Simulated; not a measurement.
# Puckered SnSe bilayer (AB) in a perpendicular field, part 3 of 5

What dipole does a perpendicular field induce in the puckered SnSe bilayer (AB), and does the gap follow? A positive field points along +c.

Plane-wave DFT, PBE-D3(BJ), built-in PAW (the session's first sound run).

So far, gap along the path (eV): step 3 (atoms held, field 0, start network) 0.893; step 4 (field 0.1 V/Å) 0.891; step 5 (field -0.1 V/Å) 0.891; step 6 (field 0.2 V/Å) 0.887.

### 7. Atoms held, field -0.2 V/Å

input.yaml reads:

```yaml
crystal:
  lattice:
    - [4.3920408473, 0.0, 0.0]
    - [0.0, 4.2405261388, 0.0]
    - [0.0, 0.0, 26.6627953987]
  atoms:
    - { symbol: Sn, position: [0.0319653485, 0.0, 0.3375490028] }
    - { symbol: Se, position: [0.4662769914, 0.5, 0.3454657615] }
    - { symbol: Se, position: [0.9676376701, 0.0, 0.4392954106] }
    - { symbol: Sn, position: [0.53411999, 0.5, 0.4475310037] }
    - { symbol: Sn, position: [0.03411999, 0.5, 0.5524689963] }
    - { symbol: Se, position: [0.4676376701, 0.0, 0.5607045894] }
    - { symbol: Se, position: [0.9662769914, 0.5, 0.6545342385] }
    - { symbol: Sn, position: [0.5319653485, 0.0, 0.6624509972] }
kpoints:
  mp_grid: { grid: [10, 10, 1] }
  band_path:
    path:
      - [0, 0, 0]
      - [0.5, 0, 0]
      - [0.5, 0.5, 0]
      - [0, 0, 0]
      - [0, 0.5, 0]
      - [0.5, 0.5, 0]
    npoints: 16
hamiltonian:
  xc: pbe
  dispersion: d3bj
scf:
  occupations: { method: fermi_dirac, width: 0.02585 }
  convergence: { dr2_threshold: 1.0e-10 }
efield:
  axis: 3
  dipole_correction: true
  ramp_position: 0.9659
  ramp_width: 0.0683
  amplitude: -0.2
output:
  write_potential: true
  write_density: true
  volumetric_format: npy
```

The run is started by

```
$ dft run input.yaml --threads 4 --pin off --max-ram 12288MiB --backend cpu --events-out ev --progress --plain --runs-dir out
```

Numbers of over 12 decimals in the logs are rounded to 6 here.

What it wrote:

```text
[...]
Crystal: 8 atoms, lattice volume = 496.583 Å³
Basis set: ecut = 420 eV, 9693 PW (Γ)
Bands: 72, of which v1, the nominal top of the filled ones, is band 60 counted from 1 (59 counted from 0)
Symmetry: 2 space group operations
k-points: 36 of 100 (time reversal used)
[...]
k-point 0: bands = [... 56 lower, -0.3303, -0.3232, 0.8318, 0.9525, 2.3940, 3.9541, 4.2778, 4.5151, ... 8 higher]
  k-point 1: bands = [... 56 lower, -0.2574, -0.1481, 0.8179, 0.9121, 2.4351, 3.9814, 4.3312, 4.5968, ... 8 higher]
  k-point 2: bands = [... 56 lower, 0.1258, 0.1898, 0.7088, 0.8074, 2.5982, 3.7198, 3.7600, 4.0319, ... 8 higher]
  k-point 35: bands = [... 56 lower, -0.3755, -0.2993, -0.2866, -0.2174, 4.1923, 4.2399, 4.3254, 4.4559, ... 8 higher]
[key lines of the parts left out:]
SCF converged after 16 iterations
Free energy (F): -45978.817136 eV
Fermi energy:    1.783097 eV
Dipole field:    D = -0.082101 V/Å  (p = -0.225309 e·Å, saw-weighted, corrected)
```

Run time: 39 s. Hardware: 4 threads of Intel Xeon 6975P-C (Granite Rapids), shared host; peak memory 2 GiB; 2.6 min of CPU time.

The dipole is -0.225 e·Å, and the gap 0.887 eV.

### 8. Single point, field 0.35 V/Å

input.yaml: that of step 7 with these lines changed.

```diff
@@ -34,6 +34,8 @@
   dipole_correction: true
-  ramp_position: 0.9659
-  ramp_width: 0.0683
-  amplitude: -0.2
+  ramp_position: 0.9439
+  ramp_width: 0.1122
+  amplitude: 0.35
 output:
+  dos: { projected: true, e_range: [-6, 5] }
+  bader: true
   write_potential: true
@@ -41 +43,2 @@
   volumetric_format: npy
+  elf: true
```

What it wrote:

```text
[...]
Crystal: 8 atoms, lattice volume = 496.583 Å³
Basis set: ecut = 420 eV, 9693 PW (Γ)
Bands: 72, of which v1, the nominal top of the filled ones, is band 60 counted from 1 (59 counted from 0)
Symmetry: 2 space group operations
k-points: 36 of 100 (time reversal used)
[...]
--- Bader charges: 8 sites ---
  site symbol  charge [e]  shift [e]
     0     Sn      0.8205     0.0004
     1     Se     -0.8532     0.0003
     2     Se     -0.8302     0.0004
     3     Sn      0.8402     0.0003
     4     Sn      0.8294     0.0003
     5     Se     -0.8399     0.0003
     6     Se     -0.8292     0.0003
     7     Sn      0.8625     0.0003
  estimated error of the sums over rays = 4.6e-4 e
[key lines of the parts left out:]
SCF converged after 16 iterations
Free energy (F): -45978.863616 eV
Fermi energy:    1.787889 eV
Dipole field:    D = 0.143735 V/Å  (p = 0.394451 e·Å, saw-weighted, corrected)
```

Elapsed: 51 s, on 4 threads; peak memory 2.4 GiB.

The dipole is 0.394 e·Å, and the gap 0.876 eV.

### 9. Response, atoms held

This step: plane-wave DFT, PBE-D3(BJ), built-in PAW; response to a field along the normal, atoms held.

The dipoles give the slope, and the difference of two potentials shows where the field is screened.

This step gave:

- equivalent conductor thickness p/(ε₀AE): 10.94 Å
- distance between the outer atoms: 8.663 Å

Table of dipole of the cell by applied field:

```
applied field (V/Å)  dipole of the cell (e·Å)
             -0.200                    -0.225
             -0.100                    -0.113
              0.000                    5.8e-7
              0.100                     0.113
              0.200                     0.225
              0.350                     0.394
```

Local field over the applied field, running mean. From the potentials at -0.1 and 0.1 V/Å; running mean over 2.5 Å. Table of local field over applied field by z:

z (Å), local field over applied field and a bar:
```
        5      0.993 ##############################
        6      0.947 ############################
        7      0.735 ######################
        8      0.367 ##########
        9      0.098 ##
       10      0.044 
       11      0.039 
       12      0.062 #
       13      0.090 ##
       14      0.088 ##
       15      0.043 
       16      0.049 
       17      0.039 
       18      0.171 ####
       19      0.489 ##############
       20      0.835 #########################
       21      0.972 #############################
       22      0.996 ##############################
```

Electrons, planar mean, per unit field. Table of induced electron density by z:

```
z (Å)  induced electron density (e/Å³ per V/Å)
  4.5                                   1.1e-5
  5.0                                   3.3e-5
  5.5                                   9.4e-5
  6.0                                   2.6e-4
  6.5                                   6.7e-4
  7.0                                  0.00158
  7.5                                  0.00309
  8.0                                  0.00388
  8.5                                  0.00149
  9.0                                  -4.8e-4
  9.5                                  -4.3e-4
 10.0                                   5.7e-4
 10.5                                  -1.4e-4
 11.0                                  -5.0e-4
 11.5                                   7.0e-4
 12.0                                   2.9e-4
 12.5                                 -0.00114
 13.0                                 -0.00114
 13.5                                   6.3e-4
 14.0                                  0.00143
 14.5                                   1.4e-4
 15.0                                  -7.8e-4
 15.5                                   1.7e-4
 16.0                                   3.9e-4
 16.5                                  -4.2e-4
 17.0                                  -5.1e-5
 17.5                                   6.8e-4
 18.0                                  -5.9e-4
 18.5                                 -0.00342
 19.0                                 -0.00356
 19.5                                 -0.00203
 20.0                                  -8.9e-4
 20.5                                  -3.6e-4
 21.0                                  -1.3e-4
 21.5                                  -4.6e-5
 22.0                                  -1.6e-5
 22.5                                  -5.1e-6
```

The smaller of the gaps on the path and on the k-mesh, counted as 0 under 0.03 eV. The gap by applied field:

```
applied field (V/Å)  gap (eV)
             -0.200     0.887
             -0.100     0.891
              0.000     0.893
              0.100     0.891
              0.200     0.887
              0.350     0.876
```

By hand: between -0.1 and 0.1 V/Å the dipole changes by 0.2253 e·Å, a slope of 1.126 e·Å²/V. A perfect conductor of thickness t has p = ε₀AEt, so t = 180.95 × 1.126 / 18.625 = 10.94 Å (e/ε₀ = 180.95 V·Å, A in Å²).

The induced dipole is that of a conductor 10.94 Å thick.

### 10. Field on, atoms free, field 0.1 V/Å

This step: plane-wave DFT, PBE-D3(BJ), built-in PAW.

Now the atoms may follow the field. A weak field makes forces of meV/Å to tens of meV/Å, so the force tolerance is set well below the usual one.

input.yaml, the sections that differ from step 8:

```yaml
kpoints:
  mp_grid: { grid: [8, 8, 1] }
efield:
  axis: 3
  dipole_correction: true
  ramp_position: 0.9659
  ramp_width: 0.0683
  amplitude: 0.1
relax:
  f_tol: 0.001
  max_steps: 60
output:
  write_potential: true
  write_density: true
  volumetric_format: npy
# crystal, hamiltonian, scf: as in step 8
```

What it wrote:

```text
[...]
Crystal: 8 atoms, lattice volume = 496.583 Å³
Basis set: ecut = 420 eV, 9693 PW (Γ), exchange–correlation on 60×60×360 points (8 copies of the dense FFT grid, shifted against one another)
Bands: 72, of which v1, the nominal top of the filled ones, is band 60 counted from 1 (59 counted from 0)
Symmetry: 2 space group operations
k-points: 25 of 64 (time reversal used)
[...]
SCF iter  15: F=-45978.800212 eV  HF=-45978.800212 eV  |F-HF|=4.37e-11  |Δ(HF+E_count)|=  1.60e-10  Δρ=6.18e-8  dr2=8.64e-11  ethr=1.00e-12  p=0.113 e·Å  D=4.10e-2 V/Å  ΔV_dip=-1.09 eV  dr2_dipole=3.51e-11  V_vac-E_F(+/−)=4.58/3.27 eV  ⟨swp⟩=5.3  Hψ=8224  notcnv=0
SCF 1 converged in 15 iterations: F = -45978.800212 eV  dr2 = 8.64e-11
[...]
relax step   1: F+E_penalty+E_count = -45978.80021210 eV  Δ(F+E_penalty+E_count) = +0.000e0 eV  max|allowed force component| = 2.451e-2 eV/Å  Δτ_max = 0.0000 Å  (15 SCF iters, accepted)
[...]
SCF iter  10: F=-45978.800278 eV  HF=-45978.800278 eV  |F-HF|=3.64e-11  |Δ(HF+E_count)|=  1.24e-10  Δρ=6.26e-8  dr2=1.32e-11  ethr=1.00e-12  p=0.119 e·Å  D=4.33e-2 V/Å  ΔV_dip=-1.15 eV  dr2_dipole=1.72e-13  V_vac-E_F(+/−)=4.55/3.30 eV  ⟨swp⟩=7.0  Hψ=8759  notcnv=0
SCF 2 converged in 10 iterations: F = -45978.800278 eV  dr2 = 1.32e-11
[...]
relax step   2: F+E_penalty+E_count = -45978.80027792 eV  Δ(F+E_penalty+E_count) = -6.582e-5 eV  max|allowed force component| = 2.302e-2 eV/Å  Δτ_max = 0.0092 Å  (10 SCF iters, accepted)
SCF iter   1: F=—  HF=-45978.800546 eV  |F-HF|=—  |Δ(HF+E_count)|=         —  Δρ=2.03e-4  dr2=4.06e-4  ethr=1.46e-5  p=0.119 e·Å  D=4.33e-2 V/Å  ΔV_dip=-1.15 eV  dr2_dipole=1.46e-4  V_vac-E_F(+/−)=4.56/3.30 eV  ⟨swp⟩=3.0  Hψ=3046  notcnv=0  defer=144
[...]
SCF iter   9: F=-45978.800344 eV  HF=-45978.800344 eV  |F-HF|=8.73e-11  |Δ(HF+E_count)|=  3.06e-10  Δρ=8.38e-8  dr2=3.40e-11  ethr=1.00e-12  p=0.117 e·Å  D=4.25e-2 V/Å  ΔV_dip=-1.13 eV  dr2_dipole=3.76e-13  V_vac-E_F(+/−)=4.57/3.29 eV  ⟨swp⟩=7.0  Hψ=9189  notcnv=0
SCF 3 converged in 9 iterations: F = -45978.800344 eV  dr2 = 3.40e-11
relax step   3: F+E_penalty+E_count = -45978.80034416 eV  Δ(F+E_penalty+E_count) = -6.625e-5 eV  max|allowed force component| = 7.579e-3 eV/Å  Δτ_max = 0.0085 Å  (9 SCF iters, accepted)
[...]
relax step   4: F+E_penalty+E_count = -45978.80036968 eV  Δ(F+E_penalty+E_count) = -2.551e-5 eV  max|allowed force component| = 9.455e-3 eV/Å  Δτ_max = 0.0074 Å  (9 SCF iters, accepted)
[...]
relax step   5: F+E_penalty+E_count = -45978.80039601 eV  Δ(F+E_penalty+E_count) = -2.633e-5 eV  max|allowed force component| = 1.026e-3 eV/Å  Δτ_max = 0.0029 Å  (9 SCF iters, accepted)
SCF iter   1: F=—  HF=-45978.800516 eV  |F-HF|=—  |Δ(HF+E_count)|=         —  Δρ=4.34e-6  dr2=2.37e-7  ethr=3.65e-9  p=0.116 e·Å  D=4.24e-2 V/Å  ΔV_dip=-1.13 eV  dr2_dipole=8.94e-8  V_vac-E_F(+/−)=4.57/3.28 eV  ⟨swp⟩=2.0  Hψ=2775  notcnv=0  defer=144
[...]
SCF iter   7: F=-45978.800396 eV  HF=-45978.800396 eV  |F-HF|=5.82e-11  |Δ(HF+E_count)|=  5.09e-11  Δρ=5.80e-8  dr2=1.05e-11  ethr=1.00e-12  p=0.116 e·Å  D=4.23e-2 V/Å  ΔV_dip=-1.13 eV  dr2_dipole=2.48e-14  V_vac-E_F(+/−)=4.57/3.28 eV  ⟨swp⟩=6.9  Hψ=7992  notcnv=0
SCF 6 converged in 7 iterations: F = -45978.800396 eV  dr2 = 1.05e-11
relax step   6: F+E_penalty+E_count = -45978.80039634 eV  Δ(F+E_penalty+E_count) = -3.292e-7 eV  max|allowed force component| = 8.524e-4 eV/Å  Δτ_max = 0.0002 Å  (7 SCF iters, accepted)
[...]
the band table was solved once a step of the walk had ended and its energy, with any forces and stress, was formed, with the checks that follow a solve (9030 applications of the Hamiltonian). They found nothing against the state; the energy, forces and stress were not computed again (output.eigenvalues in the input reference)
[...]
SCF converged after 7 iterations
Free energy (F): -45978.800396 eV
[...]
Internal energy: -45978.800396 eV  (E = F + TS)
E sigma→0 (E₀):  -45978.800396 eV
Fermi energy:    1.764408 eV
Dipole field:    D = 0.042342 V/Å  (p = 0.116200 e·Å, saw-weighted, corrected)
Work function:   not extracted (applied field tilts the vacuum); planar V_es + V_field profile in the machine report
[...]
--- Forces (eV/Å), atoms counted from 1 ---
  atom   1  Sn    -0.00035962     0.00000000     0.00026728
  atom   2  Se     0.00039693     0.00000000    -0.00036345
  atom   3  Se     0.00047574     0.00000000     0.00048015
  atom   4  Sn    -0.00061111     0.00000000    -0.00043118
  atom   5  Sn    -0.00079717     0.00000000     0.00017175
  atom   6  Se     0.00085235     0.00000000     0.00008111
  atom   7  Se     0.00048368     0.00000000     0.00004523
  atom   8  Sn    -0.00044108     0.00000000    -0.00025054
  max |Σ_I F_I| component: 3.44e-7 eV/Å
--- Band table (eV; the first three rows and the last of 25) ---
  k-point 0: bands = [... 56 lower, -0.3373, -0.3271, 0.8446, 0.9375, 2.4021, 3.9766, 4.2845, 4.5158, ... 8 higher]
  k-point 1: bands = [... 56 lower, -0.1866, -0.0828, 0.8280, 0.8637, 2.4686, 4.0037, 4.2928, 4.4292, ... 8 higher]
  k-point 2: bands = [... 56 lower, 0.3335, 0.3768, 0.6486, 0.7603, 2.7444, 3.2662, 3.3999, 3.7234, ... 8 higher]
  k-point 24: bands = [... 56 lower, -0.3484, -0.3245, -0.2614, -0.2431, 4.2069, 4.2298, 4.3797, 4.4075, ... 8 higher]
--- Relaxed structure (6 steps of the walk, 6 accepted, 0 SCFs on fresh bases) ---
  F+E_penalty+E_count = -45978.80039634 eV   max|allowed force component| = 8.524e-4 eV/Å
  atoms:
    - { symbol: Sn, position: [0.032795, 0.0, 0.337635] }
    - { symbol: Se, position: [0.467008, 0.500000, 0.345340] }
    - { symbol: Se, position: [0.968656, 0.0, 0.439252] }
    - { symbol: Sn, position: [0.534974, 0.500000, 0.447557] }
    - { symbol: Sn, position: [0.033058, 0.500000, 0.552591] }
    - { symbol: Se, position: [0.466713, 0.0, 0.560608] }
    - { symbol: Se, position: [0.965647, 0.500000, 0.654518] }
    - { symbol: Sn, position: [0.531150, 0.0, 0.662498] }
```

The job ended after 53 s (4 threads; peak memory 1.5 GiB; 3.4 min of CPU time).

Relaxation path:

```
step  energy less that of the first step (eV)  largest force component (eV/Å)
   1                                   0.0000                          0.0245
   2                                  -0.0001                          0.0230
   3                                  -0.0001                          0.0076
   4                                  -0.0002                          0.0095
   5                                  -0.0002                          0.0010
   6                                  -0.0002                          0.0009
```

The run keeps the 2 symmetry operations that it works with, so distortions that break them were not tested.

The relaxed structure:

```cif
data_structure
_symmetry_space_group_name_H-M 'P 1'
_symmetry_Int_Tables_number 1
_cell_length_a 4.3920
_cell_length_b 4.2405
_cell_length_c 26.6628
_cell_angle_alpha 90.000
_cell_angle_beta 90.000
_cell_angle_gamma 90.000
_cell_volume 496.58
loop_
_atom_site_label
_atom_site_type_symbol
_atom_site_fract_x
_atom_site_fract_y
_atom_site_fract_z
_atom_site_occupancy
Sn1 Sn 0.03280 0.00000 0.33764 1
Se2 Se 0.46701 0.50000 0.34534 1
Se3 Se 0.96866 0.00000 0.43925 1
Sn4 Sn 0.53497 0.50000 0.44756 1
Sn5 Sn 0.03306 0.50000 0.55259 1
Se6 Se 0.46671 0.00000 0.56061 1
Se7 Se 0.96565 0.50000 0.65452 1
Sn8 Sn 0.53115 0.00000 0.66250 1
```

This step gave:

```
dipole along the normal : 0.1162 e·Å
```

The relaxation took 6 steps and lowered the energy by 1.8e-4 eV; the largest force on the free atoms ends at 8.5e-4 eV/Å.

The dipole is 0.116 e·Å, and the gap on the mesh 0.899 eV.

### 11. Field on, atoms free, field -0.1 V/Å

The opposite sign, again from the field-free geometry; the difference of the two cancels what relaxes without a field.

input.yaml: that of step 10 with these lines changed.

```diff
@@ -27,3 +27,3 @@
   ramp_width: 0.0683
-  amplitude: 0.1
+  amplitude: -0.1
 relax:
```

What it wrote:

```text
[...]
Crystal: 8 atoms, lattice volume = 496.583 Å³
Basis set: ecut = 420 eV, 9693 PW (Γ), exchange–correlation on 60×60×360 points (8 copies of the dense FFT grid, shifted against one another)
Bands: 72, of which v1, the nominal top of the filled ones, is band 60 counted from 1 (59 counted from 0)
Symmetry: 2 space group operations
k-points: 25 of 64 (time reversal used)
[...]
atoms:
    - { symbol: Sn, position: [0.031150, 0.0, 0.337502] }
    - { symbol: Se, position: [0.465647, 0.500000, 0.345482] }
    - { symbol: Se, position: [0.966713, 0.0, 0.439392] }
    - { symbol: Sn, position: [0.533058, 0.500000, 0.447409] }
    - { symbol: Sn, position: [0.034974, 0.500000, 0.552443] }
    - { symbol: Se, position: [0.468656, 0.0, 0.560748] }
    - { symbol: Se, position: [0.967008, 0.500000, 0.654660] }
    - { symbol: Sn, position: [0.532795, 0.0, 0.662365] }
[key lines of the parts left out:]
SCF converged after 7 iterations
Free energy (F): -45978.800396 eV
Fermi energy:    1.764562 eV
Dipole field:    D = -0.042343 V/Å  (p = -0.116200 e·Å, saw-weighted, corrected)
```

The job ended after 57 s (4 threads; peak memory 1.5 GiB).

Relaxation path:

```
step  energy less that of the first step (eV)  largest force component (eV/Å)
   1                                   0.0000                          0.0245
   2                                  -0.0001                          0.0230
   3                                  -0.0001                          0.0076
   4                                  -0.0002                          0.0094
   5                                  -0.0002                          0.0010
   6                                  -0.0002                          0.0009
```

The run keeps the 2 symmetry operations that it works with, so distortions that break them were not tested.

The relaxed structure:

```cif
data_structure
_symmetry_space_group_name_H-M 'P 1'
_symmetry_Int_Tables_number 1
_cell_length_a 4.3920
_cell_length_b 4.2405
_cell_length_c 26.6628
_cell_angle_alpha 90.000
_cell_angle_beta 90.000
_cell_angle_gamma 90.000
_cell_volume 496.58
loop_
_atom_site_label
_atom_site_type_symbol
_atom_site_fract_x
_atom_site_fract_y
_atom_site_fract_z
_atom_site_occupancy
Sn1 Sn 0.03115 0.00000 0.33750 1
Se2 Se 0.46565 0.50000 0.34548 1
Se3 Se 0.96671 0.00000 0.43939 1
Sn4 Sn 0.53306 0.50000 0.44741 1
Sn5 Sn 0.03497 0.50000 0.55244 1
Se6 Se 0.46866 0.00000 0.56075 1
Se7 Se 0.96701 0.50000 0.65466 1
Sn8 Sn 0.53280 0.00000 0.66236 1
```

This step gave:

```
dipole along the normal : -0.1162 e·Å
```

The relaxation took 6 steps and lowered the energy by 1.8e-4 eV; the largest force on the free atoms ends at 8.5e-4 eV/Å.

The dipole is -0.116 e·Å, and the gap on the mesh 0.899 eV.

(Part 3 of 5 ends here.)

[Logs are printed without paths, hosts, clocks, repeated set-up lines and the standing remarks that a program may print on its own settings, such as how far it seeks lower states.]

[Hosts, paths, dates, database ids (printed as entryN), source tags and the programs' standing remarks are cut or masked in the printed files.]

[Maps of the electrostatic potential energy from the program leave out the sawtooth potential of an applied field or a dipole correction, so their vacuum need not be flat; planar profiles and work functions include it.]
